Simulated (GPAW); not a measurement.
# TlBr: optical spectrum from first principles

Aim: the dielectric function of TlBr, and the optical constants that follow from it.

Method: DFT, PBE, plane-wave PAW (GPAW data sets), scalar-relativistic, RPA, optical limit, in GPAW 26.7.0.

## 1. The starting structure

The structure is cubic, space group Pm-3m (No. 221). The conventional cell has a = 3.980 Å, b = 3.980 Å, c = 3.980 Å, α = 90.00°, β = 90.00°, γ = 90.00°. Nearest to Tl lie 8 Br at 3.45 Å. Nearest to Br lie 8 Tl at 3.45 Å. Farther neighbours and most contacts between anions are not listed.

## 2. Ground state

The self-consistent density comes first; it also tells whether there is a gap, which decides the occupations and the need for a Drude term.

This step: DFT, PBE, plane-wave PAW (GPAW data sets), scalar-relativistic, ground state (GPAW 26.7.0).

The input, gs.py:

```python
from ase import Atoms
from ase.dft.bandgap import bandgap
from gpaw import GPAW, PW, FermiDirac

atoms = Atoms(['Tl', 'Br'],
              cell=[[3.980000000000, 0.000000000000, 0.000000000000],
                    [0.000000000000, 3.980000000000, 0.000000000000],
                    [0.000000000000, 0.000000000000, 3.980000000000]],
              scaled_positions=[[0.000000000000, 0.000000000000, 0.000000000000],
                                [0.500000000000, 0.500000000000, 0.500000000000]],
              pbc=[True, True, True])
atoms.calc = GPAW(mode=PW(500), xc='PBE', kpts={'size': (6, 6, 6), 'gamma': True},
                  occupations=FermiDirac(0.05), maxiter=150, txt='gs.txt')
print('energy (eV)', atoms.get_potential_energy())
print('Fermi level (eV)', atoms.calc.get_fermi_level())
print('valence electrons', atoms.calc.get_number_of_electrons())
print('gap (eV)', bandgap(atoms.calc, output=None)[0])
print('direct gap (eV)', bandgap(atoms.calc, direct=True, output=None)[0])
atoms.calc.write('gs.gpw')
```

Launch:

```sh
> OMP_NUM_THREADS=1 python gs.py
```

Numbers of over 12 decimals in the logs are rounded to 6 here.

What it wrote:

```text
__  _  _
 | _ |_)|_||  |
 |__||  | ||/\| - 26.7.0

Versions:
  Python: 3.12.14
  ASE:    3.29.0
  Numpy:  2.5.5
  Scipy:  1.18.1
  Libxc:  7.0.0

Input parameters:
  mode=PW(ecut=500.0),
  kpts=MonkhorstPack(size=(6, 6, 6), gamma=True),
  maxiter=150,
  occupations=Occupations(name='fermi-dirac', width=0.05, fixmagmom=False),
  xc=XC(name='PBE')

Diagonalizing LCAO Hamiltonian
Converting LCAO to pw mode
   .---------.
  /|         |
 * |         |
 | |   Br    |
 | |         |
 | .---------.
 |/         /
 Tl--------*

Atoms  # Å, Bohr magnetons
|   | symbol |        x |        y |        z |    initial magnetic moments |
| 0 |     Tl | 0.000000 | 0.000000 | 0.000000 | ( 0.0000,  0.0000,  0.0000) |
| 1 |     Br | 1.990000 | 1.990000 | 1.990000 | ( 0.0000,  0.0000,  0.0000) |

Unit cell  # Å
| periodic |        x |        y |        z |  lengths |    angles |
|      yes | 3.980000 | 0.000000 | 0.000000 | 3.980000 | 90.000000 |
|      yes | 0.000000 | 3.980000 | 0.000000 | 3.980000 | 90.000000 |
|      yes | 0.000000 | 0.000000 | 3.980000 | 3.980000 | 90.000000 |

Number of symmetries: 48
Symmetry operations  # r_c * U_cc + t_c -> r_c
|    | kind |            matrix            |
|  0 |  E   |  1, 0, 0,  0, 1, 0,  0, 0, 1 |
|  1 |  σ   |  1, 0, 0,  0, 1, 0,  0, 0,-1 |
|  2 |  σ   |  1, 0, 0,  0, 0, 1,  0, 1, 0 |
|  3 |  C4  |  1, 0, 0,  0, 0, 1,  0,-1, 0 |
|  4 |  C4  |  1, 0, 0,  0, 0,-1,  0, 1, 0 |
|  5 |  σ   |  1, 0, 0,  0, 0,-1,  0,-1, 0 |
|  6 |  σ   |  1, 0, 0,  0,-1, 0,  0, 0, 1 |
|  7 |  C2  |  1, 0, 0,  0,-1, 0,  0, 0,-1 |
|  8 |  σ   |  0, 1, 0,  1, 0, 0,  0, 0, 1 |
|  9 |  C2  |  0, 1, 0,  1, 0, 0,  0, 0,-1 |
| 10 |  C3  |  0, 1, 0,  0, 0, 1,  1, 0, 0 |
| 11 |  S6  |  0, 1, 0,  0, 0, 1, -1, 0, 0 |
| 12 |  S6  |  0, 1, 0,  0, 0,-1,  1, 0, 0 |
| 13 |  C3  |  0, 1, 0,  0, 0,-1, -1, 0, 0 |
| 14 |  C4  |  0, 1, 0, -1, 0, 0,  0, 0, 1 |
| 15 |  S4  |  0, 1, 0, -1, 0, 0,  0, 0,-1 |
| 16 |  C3  |  0, 0, 1,  1, 0, 0,  0, 1, 0 |
| 17 |  S6  |  0, 0, 1,  1, 0, 0,  0,-1, 0 |
| 18 |  σ   |  0, 0, 1,  0, 1, 0,  1, 0, 0 |
| 19 |  C4  |  0, 0, 1,  0, 1, 0, -1, 0, 0 |
| 20 |  C2  |  0, 0, 1,  0,-1, 0,  1, 0, 0 |
| 21 |  S4  |  0, 0, 1,  0,-1, 0, -1, 0, 0 |
| 22 |  S6  |  0, 0, 1, -1, 0, 0,  0, 1, 0 |
| 23 |  C3  |  0, 0, 1, -1, 0, 0,  0,-1, 0 |
| 24 |  S6  |  0, 0,-1,  1, 0, 0,  0, 1, 0 |
| 25 |  C3  |  0, 0,-1,  1, 0, 0,  0,-1, 0 |
| 26 |  C4  |  0, 0,-1,  0, 1, 0,  1, 0, 0 |
| 27 |  σ   |  0, 0,-1,  0, 1, 0, -1, 0, 0 |
| 28 |  S4  |  0, 0,-1,  0,-1, 0,  1, 0, 0 |
| 29 |  C2  |  0, 0,-1,  0,-1, 0, -1, 0, 0 |
| 30 |  C3  |  0, 0,-1, -1, 0, 0,  0, 1, 0 |
| 31 |  S6  |  0, 0,-1, -1, 0, 0,  0,-1, 0 |
| 32 |  C4  |  0,-1, 0,  1, 0, 0,  0, 0, 1 |
| 33 |  S4  |  0,-1, 0,  1, 0, 0,  0, 0,-1 |
| 34 |  S6  |  0,-1, 0,  0, 0, 1,  1, 0, 0 |
| 35 |  C3  |  0,-1, 0,  0, 0, 1, -1, 0, 0 |
| 36 |  C3  |  0,-1, 0,  0, 0,-1,  1, 0, 0 |
| 37 |  S6  |  0,-1, 0,  0, 0,-1, -1, 0, 0 |
| 38 |  σ   |  0,-1, 0, -1, 0, 0,  0, 0, 1 |
| 39 |  C2  |  0,-1, 0, -1, 0, 0,  0, 0,-1 |
| 40 |  σ   | -1, 0, 0,  0, 1, 0,  0, 0, 1 |
| 41 |  C2  | -1, 0, 0,  0, 1, 0,  0, 0,-1 |
| 42 |  C2  | -1, 0, 0,  0, 0, 1,  0, 1, 0 |
| 43 |  S4  | -1, 0, 0,  0, 0, 1,  0,-1, 0 |
| 44 |  S4  | -1, 0, 0,  0, 0,-1,  0, 1, 0 |
| 45 |  C2  | -1, 0, 0,  0, 0,-1,  0,-1, 0 |
| 46 |  C2  | -1, 0, 0,  0,-1, 0,  0, 0, 1 |
| 47 |  i   | -1, 0, 0,  0,-1, 0,  0, 0,-1 |

BZ-sampling:
  Number of BZ points: 216
  Number of IBZ points: 20

  Monkhorst-Pack size: [6, 6, 6]
  Monkhorst-Pack shift: [0.083333, 0.083333, 0.083333]

K-points  # in reciprocal-cell coordinates
|     |                                coordinates |     weight |
|   0 | (  0.00000000,   0.00000000,   0.00000000) | 0.00462963 |
|   1 | (  0.16666667,   0.00000000,   0.00000000) | 0.02777778 |
|   2 | (  0.16666667,   0.16666667,   0.00000000) | 0.05555556 |
|   3 | (  0.16666667,   0.16666667,   0.16666667) | 0.03703704 |
|   4 | (  0.33333333,   0.00000000,   0.00000000) | 0.02777778 |
|   5 | (  0.33333333,   0.16666667,   0.00000000) | 0.11111111 |
|   6 | (  0.33333333,   0.16666667,   0.16666667) | 0.11111111 |
|   7 | (  0.33333333,   0.33333333,   0.00000000) | 0.05555556 |
|   8 | (  0.33333333,   0.33333333,   0.16666667) | 0.11111111 |
|   9 | (  0.33333333,   0.33333333,   0.33333333) | 0.03703704 |
| ... |                                            |            |
|  19 | (  0.50000000,   0.50000000,   0.50000000) | 0.00462963 |

Plane wave coefficients: 1628
Cutoff: 500.0 eV

Spin-components: 1 (collinear spins)
Bands:           13
Projectors:      11
Spin-degeneracy: 2
Datatype:        complex128

Parallelization:
  kpt:    1
  domain: 1
  band:   1

Density:
  Valence electrons: 20.0
  Components: 1
  Grid points: [21 21 21]
  Charge: 0.0  # |e|

Potential:
  Grid points: [21 21 21]

species:
  Tl:
    name:    Thallium
    id:
    Z:       81.0
    valence: 13
    core:    68
    charge:  0.0  # [|e|]
    compensation charges:
      type: gauss
      rc: 0.38  # [Å]
      lmax: 2
    cutoffs:
      filter: 2.11  # [Å]
      core: 2.55  # [Å]
    projectors
    | kind |    occ | energy [eV] | rcut [Å] |
    |   6s |  2.000 |      -9.493 |    1.212 |
    |   6p |  1.000 |      -2.379 |    1.270 |
    |   5d | 10.000 |     -15.517 |    1.191 |
    |    s |        |      17.718 |    1.212 |
    |    p |        |      24.832 |    1.270 |
    |    d |        |      11.695 |    1.191 |

    Using partial waves for Tl as LCAO basis

  Br:
    name:    Bromine
    id:
    Z:       35.0
    valence: 7
    core:    28
    charge:  0.0  # [|e|]
    compensation charges:
      type: gauss
      rc: 0.35  # [Å]
      lmax: 2
    cutoffs:
      filter: 1.98  # [Å]
      core: 2.38  # [Å]
    projectors
    | kind |    occ | energy [eV] | rcut [Å] |
    |   4s |  2.000 |     -20.121 |    1.111 |
    |   4p |  5.000 |      -7.861 |    1.111 |
    |    s |        |       7.091 |    1.111 |
    |    p |        |      19.351 |    1.111 |
    |    d |        |       0.000 |    1.111 |

    Using partial waves for Br as LCAO basis

Reference energy: -620947.228001  # eV

eigensolver:
  PPCG
  Converge bands: occupied
  niter=2

density mixing:
  MSR1-Mixer
  Pratt-step length: 0.05
  Maximum mixing coefficient: 0.75
  Old densities: 10
  SVD Regularization: 0.005
  Good broyden scale: 1.0
  Trust region scale: 1.0
  Backstep threshold: 4.0
  History deletion threshold: 6.0
  Fourier metric: weight=20.0, sigma=0.015

occupation numbers:
  Fermi-Dirac:
    width: 0.0500  # eV

poisson solver:
  ecut: 4000.0  # eV

xc functional:
  name: PBE with 2 nearest neighbor stencil

convergence criteria:
- Maximum [total energy] change in last 3 cyles: 0.0005 eV / valence electron
- Maximum integral of absolute [dens]ity change: 0.0001 electrons / valence electron
- Maximum integral of absolute [eigenst]ate change: 4e-08 eV^2 / valence electron
maximum number of iterations: 150

SCF iterations
|iter     |      energy | eigst |  dens |
|iter:   1||   -5.993678 | -0.90 |       |
|iter:   2||   -5.942875 | -2.53 | -1.36 |
|iter:   3||   -5.753891 | -1.75 | -1.40 |
|iter:   4||   -5.753815 | -4.00 | -1.97 |
|iter:   5||   -5.754175c| -4.63 | -2.39 |
|iter:   6||   -5.754209c| -5.74 | -3.21 |
|iter:   7||   -5.754212c| -6.97 | -3.78 |
|iter:   8||   -5.754212c| -7.87c| -4.56c|

Converged in 8 steps
SCF loop duration: 4.821 s (0.603 s/step)
Energy contributions relative to reference atoms: (reference = -620947.228001)

Energy contributions:
  Kinetic:          13.483453
  Coulomb:         -13.813369
  Zero:              0.028696
  External:          0.000000
  Xc:               -5.452993
  Entropy:          -0.000000
  Spinorbit:         0.000000
  ----------------------------
  Free energy:      -5.754212
  Extrapolated:     -5.754212

dipole moment: (-16.491846, -16.491846, -16.491846)  # |e|*Ang

Fermi level: 4.071
Eigenvalues  # (at kpt = [0.000, 0.000, 0.000])
| band index |      eig [eV] | occ [0-2] |
|          0 |       -10.580 |     2.000 |
|        ... |               |           |
|          2 |        -6.949 |     2.000 |
|          3 |        -6.776 |     2.000 |
|          4 |        -6.776 |     2.000 |
|          5 |        -6.776 |     2.000 |
|          6 |        -1.453 |     2.000 |
|          7 |         1.838 |     2.000 |
|          8 |         1.838 |     2.000 |
|          9 |         1.838 |     2.000 |
|         10 |        10.333 |     0.000 |
|         11 |        10.333 |     0.000 |
|         12 |        10.333 |     0.000 |

Gap: 1.810 eV
Transition (v -> c):
  (s=0, k=10, n=9, [0.50, 0.00, 0.00]) -> (s=0, k=10, n=10, [0.50, 0.00, 0.00])
No difference between direct/indirect transitions

--- standard output ---
energy (eV) -5.754212
Fermi level (eV) 4.070958
valence electrons 20.0
gap (eV) 1.809987
direct gap (eV) 1.809987
```

The job ended after 6.1 s (1 thread of Arm Neoverse V2, shared host; peak memory 0.14 GiB).

Read-outs, printed or worked out from the files:

```
energy                 : -5.754 eV
Fermi energy           : 4.071 eV
gap on the k-mesh      : 1.810 eV
direct gap on the mesh : 1.810 eV
electrons              : 20
```

There is a gap, 1.81 eV on this mesh (points off the mesh can give less), so no carriers' term is needed.

## 3. Bands for the response

The response needs many more empty bands than the density does.

This step: DFT, PBE, plane-wave PAW (GPAW data sets), scalar-relativistic, bands at fixed density (GPAW 26.7.0).

The input, nscf.py:

```python
from ase.dft.bandgap import bandgap
from gpaw import GPAW, FermiDirac

calc = GPAW('gs.gpw').fixed_density(kpts={'size': (9, 9, 9), 'gamma': True}, nbands=48, convergence={'bands': 42},
                                    occupations=FermiDirac(0.001), txt='nscf.txt')
print('gap (eV)', bandgap(calc, output=None)[0])
print('direct gap (eV)', bandgap(calc, direct=True, output=None)[0])
print('top band over the Fermi level (eV)', min(calc.get_eigenvalues(kpt=k)[41] for k in range(len(calc.get_ibz_k_points()))) - calc.get_fermi_level())
calc.write('full.gpw', mode='all')
```

Launch:

```sh
> OMP_NUM_THREADS=1 python nscf.py
```

What it wrote:

```text
Diagonalizing LCAO Hamiltonian
Converting LCAO to pw mode
convergence criteria:
- Maximum integral of absolute [eigenst]ate change: 4e-08 eV^2 / valence electron
maximum number of iterations: 150

SCF iterations
|iter     |      energy | eigst |  dens |
|iter:   1||             | +3.69 |       |
|iter:   2||             | +2.32 |       |
|iter:   3||             | +1.36 |       |
|iter:   4||             | +0.29 |       |
|iter:   5||             | -0.64 |       |
|iter:   6||             | -1.52 |       |
|iter:   7||             | -2.31 |       |
|iter:   8||             | -3.13 |       |
|iter:   9||             | -3.92 |       |
|iter:  10||             | -4.74 |       |
|iter:  11||             | -5.54 |       |
|iter:  12||             | -6.35 |       |
|iter:  13||             | -6.99 |       |
|iter:  14||             | -7.41c|       |
SCF steps: 14
  __  _  _
 | _ |_)|_||  |
 |__||  | ||/\| - 26.7.0

Versions:
  Python: 3.12.14
  ASE:    3.29.0
  Numpy:  2.5.5
  Scipy:  1.18.1
  Libxc:  7.0.0

Input parameters:
  mode=PW(ecut=500.0),
  convergence={'bands': 42},
  gpts=array([21, 21, 21]),
  kpts=MonkhorstPack(size=(9, 9, 9), gamma=True),
  maxiter=150,
  nbands=48,
  occupations=Occupations(name='fermi-dirac', width=0.001, fixmagmom=False),
  parallel={},
  xc=XC(name='PBE')

--- standard output ---
gap (eV) 2.091074
direct gap (eV) 2.091074
top band over the Fermi level (eV) 31.132314
```

The job ended after 54 s (1 thread; peak memory 0.2 GiB).

This step gave:

```
gap on the k-mesh      : 2.091 eV
direct gap on the mesh : 2.091 eV
```

[end of part 1 of 2]

[Machine, clock and banner lines and Python warnings are left out of the logs.]

[Logs are printed without paths, hosts, clocks, repeated set-up lines and the standing remarks that a program may print on its own settings, such as how far it seeks lower states.]

[Hosts, paths, dates, database ids (printed as entryN), source tags and the programs' standing remarks are cut or masked in the printed files.]
